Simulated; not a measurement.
# K2RhI6 (started from the K2PtCl6 type) (Fm-3m): Hubbard U and Hund's J by constrained RPA

How strongly is the local Coulomb interaction screened in K2RhI6 (started from the K2PtCl6 type) (Fm-3m)?

Main program and level: unnamed code; non-magnetic LDA, then constrained RPA, plane waves, PAW.

The structure was built from a prototype and need not be the compound's stable phase.

## 1. Starting point

Symmetry: Fm-3m, No. 225, cubic system. Conventional cell: a = 10.696 Å, b = 10.696 Å, c = 10.696 Å, α = 90.00°, β = 90.00°, γ = 90.00°. Nearest to K lie 12 I at 3.78 Å. Nearest to Rh lie 6 I at 2.62 Å. I has 1 Rh at 2.62 Å and 4 K at 3.78 Å nearest. Farther neighbours and most contacts between anions are not listed.

The structure was relaxed with LDA. The structure type comes from a generator and need not be one that this composition takes. The structure was generated from a model, not taken from a measurement. The runs that relaxed it are not among those shown. The program's search for lower electronic states was switched off, so nothing shows that the state found is the lowest. Spin-orbit coupling is left out unless a step names it. The default PAW set here is soft_2. Its files were made with PBE.

## 2. LDA bands and orbital weights

This step: DFT, LDA, plane waves, PAW.

Input file input.yaml:

```yaml
crystal:
  lattice:
    - [0.0, 5.34797543, 5.34797543]
    - [5.34797543, 0.0, 5.34797543]
    - [5.34797543, 5.34797543, 0.0]
  atoms:
    - { symbol: K, position: [0.25, 0.25, 0.25] }
    - { symbol: K, position: [0.75, 0.75, 0.75] }
    - { symbol: Rh, position: [0.0, 0.0, 0.0] }
    - { symbol: I, position: [0.2450151187, 0.2450151187, 0.7549848813] }
    - { symbol: I, position: [0.7549848813, 0.7549848813, 0.2450151187] }
    - { symbol: I, position: [0.2450151187, 0.7549848813, 0.2450151187] }
    - { symbol: I, position: [0.7549848813, 0.2450151187, 0.7549848813] }
    - { symbol: I, position: [0.7549848813, 0.2450151187, 0.2450151187] }
    - { symbol: I, position: [0.2450151187, 0.7549848813, 0.7549848813] }
kpoints:
  mp_grid: { grid: [4, 4, 4] }
  band_path:
    path:
      - [[0.0, 0.0, 0.0], [0.5, 0.0, 0.5], [0.625, 0.25, 0.625]]
      - [[0.375, 0.375, 0.75], [0.0, 0.0, 0.0], [0.5, 0.5, 0.5], [0.5, 0.25, 0.75], [0.5, 0.0, 0.5]]
    npoints: 10
hamiltonian:
  xc: lda
scf:
  occupations: { method: gaussian, width: 0.08 }
  n_extra_bands: 19
  max_iter: 150
  lower_state_search: "off"
output:
  eigenvalues: true
  forces: true
  stress: true
  fatbands: true
  write_density: true
  write_potential: true
  elf: true
  volumetric_format: npy
```

Run with:

```console
dft run input.yaml --threads 4 --pin off --max-ram 14745MiB --backend cpu --events-out ev --progress --plain --runs-dir out
```

Numbers of over 12 decimals in the logs are rounded to 6 here.

Output:

```text
scf.n_extra_bands = 19 over 69 filled bands (N_el = 137.0): the run solves 88 bands
Engine: dft, aarch64-unknown-linux-gnu
Pseudopotentials: kind: paw
Pseudopotential: K, paw, valence charge 9, recommended cutoff 420 eV (normal), K.paw
Pseudopotential: Rh, paw, valence charge 17, recommended cutoff 420 eV (normal), Rh.paw
Pseudopotential: I, paw, valence charge 17, recommended cutoff 420 eV (normal), I.paw
Functional definition: SPW92
  exchange = slater_x
  correlation = pw_c
Crystal: 9 atoms, lattice volume = 305.913 Å³
Basis set: ecut = 420 eV, 5961 PW (Γ)
Bands: 88, of which v1, the nominal top of the filled ones, is band 69 counted from 1 (68 counted from 0)
Symmetry: 48 space group operations
Space group: Fm-3m (ITA 225), of the structure as read, at distance tolerance 6.7e-5 Å
k-points: 8 of 64
Non-local potential: K, projectors of the file, l = 0: 3, l = 1: 2, l = 2: 2
Non-local potential: Rh, projectors of the file, l = 0: 3, l = 1: 2, l = 2: 2, l = 3: 1
Non-local potential: I, projectors of the file, l = 0: 2, l = 1: 2, l = 2: 2, l = 3: 2
PAW form: soft (Blöchl's): semilocal exchange-correlation on the pseudo side does not see the compensation charge
PAW frozen core: K, regenerated for the run's functional, and the local potential with it (the file was generated under x = pbe(κ = 0.804, μ = 0.219515), c = pbe(β = 0.066725))
PAW frozen core: Rh, regenerated for the run's functional, and the local potential with it (the file was generated under x = pbe(κ = 0.804, μ = 0.219515), c = pbe(β = 0.066725))
PAW frozen core: I, regenerated for the run's functional, and the local potential with it (the file was generated under x = pbe(κ = 0.804, μ = 0.219515), c = pbe(β = 0.066725))
PAW one-centre angular grid: K, 110 points (default); XC on 64 Gauss nodes
PAW one-centre angular grid: Rh, 590 points (default); XC on 64 Gauss nodes
PAW one-centre angular grid: I, 590 points (default); XC on 64 Gauss nodes
Initial density: superposition of atomic densities (neutral atoms: chi_scale 0, normalization atom), corrected by the library's trained network
Initial wavefunctions: pseudopotential atomic-orbital guess
Functional: x = slater, c = lda
SCF iter   1: F=—  HF=-53412.806285 eV  |F-HF|=—  |Δ(HF+E_count)|=         —  Δρ=5.44e-3  dr2=7.22e-2  ethr=1.77e-3  ⟨swp⟩=8.6  Hψ=3185  notcnv=0  defer=45
preconditioner: auto → LDOS  [insulator: Δε(μ)=0.108 eV  Ē_g=11.782 eV  σ=0.080 eV  W_gap=0.63  n_scr=64 (ndim 8)  ℏωp=17.1 eV  f_vac=0.046  D(μ)=11.57/eV (n_scr^D=88)  ε∞_Penn≈3.1  β→1.0]
SCF iter   2: F=—  HF=-53412.796863 eV  |F-HF|=—  |Δ(HF+E_count)|=   9.42e-3  Δρ=2.59e-3  dr2=3.44e-2  ethr=5.27e-5  ⟨swp⟩=2.0  Hψ=1103  notcnv=0  defer=96
SCF iter   3: F=—  HF=-53412.794202 eV  |F-HF|=—  |Δ(HF+E_count)|=   2.66e-3  Δρ=1.21e-3  dr2=9.40e-3  ethr=2.51e-5  ⟨swp⟩=2.5  Hψ=913  notcnv=0  defer=96
SCF iter   4: F=—  HF=-53412.793796 eV  |F-HF|=—  |Δ(HF+E_count)|=   4.06e-4  Δρ=8.89e-4  dr2=2.40e-3  ethr=6.86e-6  ⟨swp⟩=2.0  Hψ=855  notcnv=0  defer=96
SCF iter   5: F=—  HF=-53412.793362 eV  |F-HF|=—  |Δ(HF+E_count)|=   4.34e-4  Δρ=2.48e-4  dr2=3.32e-4  ethr=1.76e-6  ⟨swp⟩=2.9  Hψ=1154  notcnv=0  defer=96
SCF iter   6: F=—  HF=-53412.793327 eV  |F-HF|=—  |Δ(HF+E_count)|=   3.46e-5  Δρ=6.68e-5  dr2=1.98e-5  ethr=2.43e-7  ⟨swp⟩=1.9  Hψ=800  notcnv=0  defer=96
SCF iter   7: F=—  HF=-53412.793247 eV  |F-HF|=—  |Δ(HF+E_count)|=   8.08e-5  Δρ=1.22e-5  dr2=1.08e-6  ethr=1.44e-8  ⟨swp⟩=2.0  Hψ=713  notcnv=0  defer=96
SCF iter   8: F=-53412.793246 eV  HF=-53412.793246 eV  |F-HF|=5.73e-9  |Δ(HF+E_count)|=   1.71e-7  Δρ=3.29e-6  dr2=2.92e-8  ethr=7.30e-11  ⟨swp⟩=18.6  Hψ=6203  notcnv=0
SCF 1 converged in 8 iterations: F = -53412.793246 eV  dr2 = 2.92e-8
  greatest PAW one-centre occupation: 1.000 electrons in one spin orbital (limit 2), on the I atom at site 6 (counted from 0), in its partial waves of l = 2
NSCF: frozen V_eff on 62 k-points
SCF converged after 8 iterations
Free energy (F): -53412.793246 eV
Harris-Foulkes:  -53412.793246 eV  (|F-HF|=5.73e-9)
Internal energy: -53412.751402 eV  (E = F + TS)
E sigma→0 (E₀):  -53412.772324 eV
Entropy (-TS):   -0.041844 eV (-4.649 meV/atom)
Fermi energy:    6.221269 eV
--- Per-component energies (eV) ---
  E_band       = -2720.454553
  E_kinetic    = 2225.925071
  E_local      = -16752.300796  (includes V_loc(G=0)·N_el)
  E_nonlocal   = -123.184833
  E_hartree    = 8079.811105
  E_xc         = -1252.645953
  E_vxc        = -1380.058349  (∫ρ·V_xc dr)
  E_paw        = -32907.524949  (= ΣΔE_a)
  E_vpaw       = -2850.442777  (= ΣTr[D̂ρ^β])
  E_aug_tail   = 0.001126  (compensation charges beyond the density's cutoff)
  E_ewald      = -12688.656943
  E_core_change = 5.824772  (= ΣΔE_core)
  E_smearing   = -0.041844  (= −TS)
  E_closure    = -0.000000  (closes the sum)
  Σ components = -53412.793246   (vs F -53412.793246, Δ=0.00e0)
--- Forces (eV/Å), atoms counted from 1 ---
  atom   1  K      0.00000000     0.00000000     0.00000000
  atom   2  K      0.00000000    -0.00000000     0.00000000
  atom   3  Rh     0.00000000    -0.00000000     0.00000000
  atom   4  I      0.00000000     0.00000000     0.00808991
  atom   5  I     -0.00000000     0.00000000    -0.00808991
  atom   6  I      0.00000000     0.00808991    -0.00000000
  atom   7  I     -0.00000000    -0.00808991    -0.00000000
  atom   8  I      0.00808991    -0.00000000    -0.00000000
  atom   9  I     -0.00808991     0.00000000    -0.00000000
  max |Σ_I F_I| component: 5.20e-18 eV/Å
--- Stress (GPa, compression-positive) ---
       -0.036343      -0.000000       0.000000
       -0.000000      -0.036343       0.000000
        0.000000       0.000000      -0.036343
  P = ⅓ Tr σ = -0.0363 GPa (-0.363 kbar)
--- Band table (eV; the first three rows and the last of 8) ---
  k-point 0: bands = [... 65 lower, 6.1005, 6.5062, 6.5062, 6.5062, 8.6991, 8.6991, 9.1937, 9.6758, ... 15 higher]
  k-point 1: bands = [... 65 lower, 5.9954, 6.1359, 6.1359, 6.2759, 8.3821, 8.3821, 9.7426, 10.1740, ... 15 higher]
  k-point 2: bands = [... 65 lower, 5.7642, 5.8851, 6.0371, 6.0371, 8.1736, 8.1736, 10.7849, 10.8423, ... 15 higher]
  k-point 7: bands = [... 65 lower, 5.7725, 6.0766, 6.0766, 6.1881, 7.5336, 8.2377, 11.6515, 11.9646, ... 15 higher]
```

Run time: 29 s. Hardware: 4 threads of Arm Neoverse V2, shared host; peak memory 1.3 GiB; 1.9 min of CPU time.

Reading the cycles: dr2 is the Hartree energy of the density residual (eV), the measure of convergence; HF is the Harris–Foulkes estimate of the energy, which meets the free energy F at convergence.

Numbers from this step:

- pressure: -0.03634 GPa

The electronic bands at the labelled points (eV, zero at the Fermi level):

| point | band 65 | band 66 | band 67 | band 68 | band 69 | band 70 | band 71 | band 72 |
| --- | --- | --- | --- | --- | --- | --- | --- | --- |
| Γ | -0.12 | -0.12 | 0.28 | 0.28 | 0.28 | 2.48 | 2.48 | 2.97 |
| halfway | -0.36 | -0.36 | -0.08 | -0.08 | 0.26 | 1.55 | 2.46 | 3.72 |
| X | -0.46 | -0.46 | -0.03 | -0.03 | 0.24 | 0.79 | 2.44 | 4.97 |
| halfway | -0.52 | -0.45 | -0.04 | -0.04 | 0.15 | 0.92 | 2.35 | 5.05 |
| U | -0.55 | -0.40 | -0.08 | -0.06 | -0.06 | 1.19 | 2.16 | 5.22 |
| jump to K | -0.55 | -0.40 | -0.08 | -0.06 | -0.06 | 1.19 | 2.16 | 5.22 |
| halfway | -0.45 | -0.25 | -0.17 | -0.09 | 0.01 | 1.97 | 2.09 | 3.78 |
| Γ | -0.12 | -0.12 | 0.28 | 0.28 | 0.28 | 2.48 | 2.48 | 2.97 |
| halfway | -0.23 | -0.23 | -0.09 | -0.09 | 0.05 | 2.16 | 2.16 | 3.52 |
| L | -0.46 | -0.46 | -0.34 | -0.18 | -0.18 | 1.95 | 1.95 | 4.56 |
| halfway | -0.51 | -0.42 | -0.24 | -0.16 | -0.08 | 1.58 | 1.99 | 4.87 |
| W | -0.45 | -0.45 | -0.14 | -0.14 | -0.03 | 1.31 | 2.02 | 5.43 |
| halfway | -0.67 | -0.37 | -0.07 | -0.03 | 0.08 | 1.03 | 2.27 | 5.13 |
| X | -0.46 | -0.46 | -0.03 | -0.03 | 0.24 | 0.79 | 2.44 | 4.97 |

Of the projections kept (Rh 4d, I 5p), the largest for each band there; the rest of the weight can lie on other orbitals:

| point | band 65 | band 66 | band 67 | band 68 | band 69 | band 70 | band 71 | band 72 |
| --- | --- | --- | --- | --- | --- | --- | --- | --- |
| Γ | I 5p 0.99 | I 5p 0.99 | I 5p 1.00 | I 5p 1.00 | I 5p 1.00 | I 5p 0.64 | I 5p 0.64 | I 5p 0.07 |
| X | I 5p 0.99 | I 5p 0.99 | Rh 4d 0.51 | Rh 4d 0.51 | I 5p 0.99 | Rh 4d 0.48 | I 5p 0.63 | Rh 4d 0.01 |
| U | I 5p 0.49 | I 5p 0.99 | I 5p 0.51 | I 5p 0.98 | I 5p 0.52 | I 5p 0.50 | I 5p 0.61 | I 5p 0.04 |
| K | I 5p 0.49 | I 5p 0.99 | I 5p 0.51 | I 5p 0.98 | I 5p 0.52 | I 5p 0.50 | I 5p 0.61 | I 5p 0.04 |
| Γ | I 5p 0.99 | I 5p 0.99 | I 5p 1.00 | I 5p 1.00 | I 5p 1.00 | I 5p 0.64 | I 5p 0.64 | I 5p 0.07 |
| L | Rh 4d 0.54 | Rh 4d 0.54 | I 5p 1.00 | I 5p 0.99 | I 5p 0.99 | I 5p 0.61 | I 5p 0.61 | I 5p 0.10 |

ELF in the ac plane of the conventional cell at fractional y = 0.000, with atoms of Rh and I within 0.2 Å of it. It is the smooth field of the valence electrons, not physical close to the nuclei.

Ten even steps from '0' (0.01) to '9' (0.76), each cell a mean:
```
984477434787200001488533675369
543367778884100100268877774245
443236899851135542137999742244
776422466313688887422565313677
467851011137987678851111037875
447983000169963448983000169863
468972000158863358972000159974
789831132125776677731132126887
876213787522467775313688522478
321148998863233332247899962123
000378766775357763377656885100
001588533576369984476343787200
001488533675369984477434787200
100268877774245543367778884100
542137999742244443236899851135
887422565313677776422466313688
678851111037875467851011137987
448983000169863447983000169963
358972000159974468972000158863
677731132126887789831132125776
775313688522478876213787522467
332247899962123321148998863233
763377656885100000378766775357
984476343787200001588533576369
```
Columns run along a (10.7 Å), rows up along c (10.7 Å), edges of the conventional cell, whose origin can differ from the input's. Atoms in or near the plane, at fractional coordinates: Rh at (0.00, 0.00), Rh at (0.50, 0.50), I at (0.00, 0.25), I at (0.50, 0.75), I at (0.50, 0.25), I at (0.00, 0.75), I at (0.25, 0.00), I at (0.75, 0.50), I at (0.75, 0.00), I at (0.25, 0.50).

Valence density in the ac plane of the conventional cell at fractional y = 0.000, with atoms of Rh and I within 0.2 Å of it. It is the smooth field of the valence electrons, not physical close to the nuclei.

Ten steps, logarithmic in the rise over the least value, from '_' (0 e/Å³) to '@' (17 e/Å³), each cell a mean:
```
%%##==::--==%%@@%%++--..______________::--##@@@@**--::--**%%
++++--::::--==++==--::..______________..::==++++--::::::==++
--::........::::::....______....________..::::::::......::::
----::..________________..::::--::....______________....::--
##**--::..____________..::==****++--::..____________..::==##
@@%%==::..____________..--**@@@@%%==::..____________::--**@@
@@##==::..____________..--**@@@@##==::..____________..--++%%
++==::..______________..::--++**==--..______________..::--==
::....______........__....::----::::..__..........____....::
________..::::----::......::------::....::------::..________
________..--++####==--::::++####**--::::--**##**==::..______
________::==##@@@@##--::--**@@@@%%++----++%%@@@@++--..______
________::--##@@@@**--::--**%%%%##==::--==%%@@%%++--..______
________..::==++++--::::::==++++++--::::--==++==--::..______
..________..::::::::......::::--::........::::::....______..
--::....______________....::------::..________________..::::
**++--::..____________..::==####**--::..____________..::==**
@@%%==::..____________::--**@@@@%%==::..____________..--**@@
@@##==::..____________..--++%%@@##==::..____________..--**@@
**==--..______________..::--==++==::..______________..::--++
--::::..__..........____....::::....______........__....::--
----::....::------::..________________..::::----::......::--
##**--::::--**##**==::..______________..--++####==--::::++##
@@%%++----++%%@@@@++--..______________::==##@@@@##--::--**@@
```
Columns run along a (10.7 Å), rows up along c (10.7 Å), edges of the conventional cell, whose origin can differ from the input's. Atoms in or near the plane, at fractional coordinates: Rh at (0.00, 0.00), Rh at (0.50, 0.50), I at (0.00, 0.25), I at (0.50, 0.75), I at (0.50, 0.25), I at (0.00, 0.75), I at (0.25, 0.00), I at (0.75, 0.50), I at (0.75, 0.00), I at (0.25, 0.50).

(Continued in part 2 of 2.)

[Paths, hosts, dates, memory and timing lines, banners, echoed tables and standing remarks are left out of the program output.]

[Logs are printed without paths, hosts, clocks, repeated set-up lines and the standing remarks that a program may print on its own settings, such as how far it seeks lower states.]

[Runs of the session that timed out or met a known fault of the program may be left out.]

[Hosts, paths, dates, database ids (printed as entryN), source tags and the programs' standing remarks are cut or masked in the printed files.]
